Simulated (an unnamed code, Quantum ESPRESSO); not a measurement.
# GaN [001], rock salt: pulling along c

The c axis is held at a set length while the cell relaxes sideways. How do the lateral strain and the stress follow? The strained cell has c along the load; unstrained it is a = 2.9841 Å, b = 2.9841 Å, c = 4.2201 Å, α = 90.00°, β = 90.00°, γ = 90.00°, with 4 atoms. The symmetry of the cell is held, so distortions that would lower it, which this phase may prefer, aren't tested.

Calculated with the unnamed code, PBEsol, PAW files of the set soft_1, cutoff 600 eV, Fermi–Dirac smearing 0.02 eV, k-mesh 9×9×7, no spin polarisation, no spin-orbit coupling.

Relaxed positions at 0 %:

```csv
atom,x,y,z
Ga,0.0000,0.0000,0.0000
Ga,0.5000,0.5000,0.5000
N,0.0000,0.0000,0.5000
N,0.5000,0.5000,0.0000
```

```
ε_c (%)   a (Å)   c (Å)  ε_a (%)  σ (GPa, tension positive)
     −3  3.0156  4.0935    1.057                      −8.67
     −2  3.0044  4.1357    0.682                      −5.51
     −1  2.9939  4.1779    0.330                      −2.62
      0  2.9841  4.2201    0.000                       0.01
      2  2.9661  4.3045   −0.602                       4.57
      3  2.9579  4.3467   −0.877                       6.53
```

**Question.** Fit both responses and give the free strain and the stress at +1 %, a row left out above.

Least squares with y = y0 + y1 ε + y2 ε² (ε in %) gives ε_a = −0.001 + (−0.3219) ε + (0.0101) ε² and σ = 0.02 + (2.529) ε + (−0.121) ε² GPa. The linear terms put the ratio of free to applied strain at −0.322 and the Young modulus at 253 GPa.

At +1 % the free strain comes out as −0.313 %. The run itself gives −0.310 %, so the estimate misses by 0.003 %; the fitted rows themselves lie up to 0.002 % off the law.

The stress comes out as 2.43 GPa. The run itself gives 2.41 GPa, so the estimate misses by 0.02 GPa; the fitted rows themselves lie up to 0.02 GPa off the law.

Along a cube axis ν = C12/(C11 + C12) and Y = (C11 − C12)(C11 + 2C12)/(C11 + C12), so C11 = Y(1 − ν)/[(1 + ν)(1 − 2ν)] = 364 GPa and C12 = 173 GPa.

The negative ε² term means that the crystal stiffens in compression and softens in tension.

The same fit over all rows at other levels or in other programs gives the strain ratio = −0.323 with PBEsol (Quantum ESPRESSO, PseudoDojo) and −0.321 with PBEsol (Quantum ESPRESSO, GBRV).

Wall times in the study that this comes from, which may hold more runs than are used here (PBEsol, GaN), on shared hosts:

| program | run | atoms | k-mesh | cutoff | hardware | runs | wall time |
| --- | --- | --- | --- | --- | --- | --- | --- |
| unnamed code | cell relaxation | 2 | 11×11×11 | 600 eV | 4 threads of Arm Neoverse V1 | 1 | 2.4 s |
| unnamed code | cell relaxation and bands | 4 | 9×9×7 | 600 eV | 4 threads of Arm Neoverse V1 | 7 | 4.8 to 7.9 s each |

[Logs are printed without paths, hosts, clocks, repeated set-up lines and the standing remarks that a program may print on its own settings, such as how far it seeks lower states.]

[This study's Quantum ESPRESSO runs used version 7.5.]
